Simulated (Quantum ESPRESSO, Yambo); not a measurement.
Related calculations, starting from ZrS2 (1T monolayer).

The cell holds 3 atoms: 1 Zr and 2 S. Cell: a = 3.689 Å, b = 3.689 Å, c = 16.000 Å, α = 90.0°, β = 90.0°, γ = 120.0°. Vacuum lies along c.

```xyz
3
Lattice="3.6891 0.0000 0.0000 -1.8445 3.1948 0.0000 0.0000 0.0000 16.0000" Properties=species:S:1:pos:R:3
Zr    0.0000    0.0000    8.0000
S     0.0000    2.1299    9.4462
S     1.8445    1.0649    6.5538
```

The structure was relaxed with PBE. The runs that relaxed it are not among those shown.

Binding of the lowest exciton below the direct gap on several meshes. Program: Yambo 5.3.0.

```
    run  100 / in-plane k points  binding (eV)
18×18×1                   0.3086         0.693
15×15×1                   0.4444         0.710
12×12×1                   0.6944         0.753
  6×6×1                    2.778         0.980
```

Q: Fit the values against 100 / in-plane k points by a straight line and predict the withheld run, 9×9×1 (100 / in-plane k points = 1.235). How good is the prediction?

Least squares: the means are x = 1.056 and y = 0.784 eV; Σ(x − x̄)(y − ȳ) = 0.4617 and Σ(x − x̄)² = 4.028, so the slope is 0.1146.

binding: 0.663 +0.1146 x eV, with an r.m.s. residual of 0.006 eV. It predicts 0.804 eV; the run gave 0.841 eV, a miss of +0.037 eV, 13 % of the range of the series. The form holds roughly.

The intercept is a rough guide to the converged binding; the curve need not stay straight, and the window of bands is narrow.

Limits: not at the basis limit; no spin-orbit coupling.

Measured cost of this study's runs, whether or not they are used above (PBE, ZrS2, 3 atoms, cutoff 58 Ry), on shared hosts:

| program | run | k-mesh | bands | hardware | wall time |
| --- | --- | --- | --- | --- | --- |
| Quantum ESPRESSO's pw.x | SCF | 9×9×1 | – | 8 MPI ranks of Intel Xeon Platinum 8259CL at 2.50GHz (Skylake/Cascade Lake) | 23 s |
| Quantum ESPRESSO's pw.x | states at fixed density | 9×9×1 | 34 | 8 MPI ranks of Intel Xeon Platinum 8259CL at 2.50GHz (Skylake/Cascade Lake) | 11 s |
| Quantum ESPRESSO's pw.x | states at fixed density | 12×12×1 | 34 | 8 MPI ranks of Intel Xeon Platinum 8259CL at 2.50GHz (Skylake/Cascade Lake) | 17 s |
| Quantum ESPRESSO's pw.x | states at fixed density | 15×15×1 | 34 | 8 MPI ranks of Intel Xeon Platinum 8259CL at 2.50GHz (Skylake/Cascade Lake) | 23 s |
| Quantum ESPRESSO's pw.x | states at fixed density | 18×18×1 | 34 | 8 MPI ranks of Intel Xeon Platinum 8259CL at 2.50GHz (Skylake/Cascade Lake) | 29 s |

Each time is that of one step. Some steps read the files of earlier runs, which need not all be listed here.

[Paths, hosts, dates, memory and timing lines, banners, echoed tables and standing remarks are left out of the program output.]

[Logs are printed without paths, hosts, clocks, repeated set-up lines and the standing remarks that a program may print on its own settings, such as how far it seeks lower states.]

[Runs of the session that timed out or met a known fault of the program may be left out.]

[Hosts, paths, dates, database ids (printed as entryN), source tags and the programs' standing remarks are cut or masked in the printed files.]

[This study's Quantum ESPRESSO runs used version 7.5.]
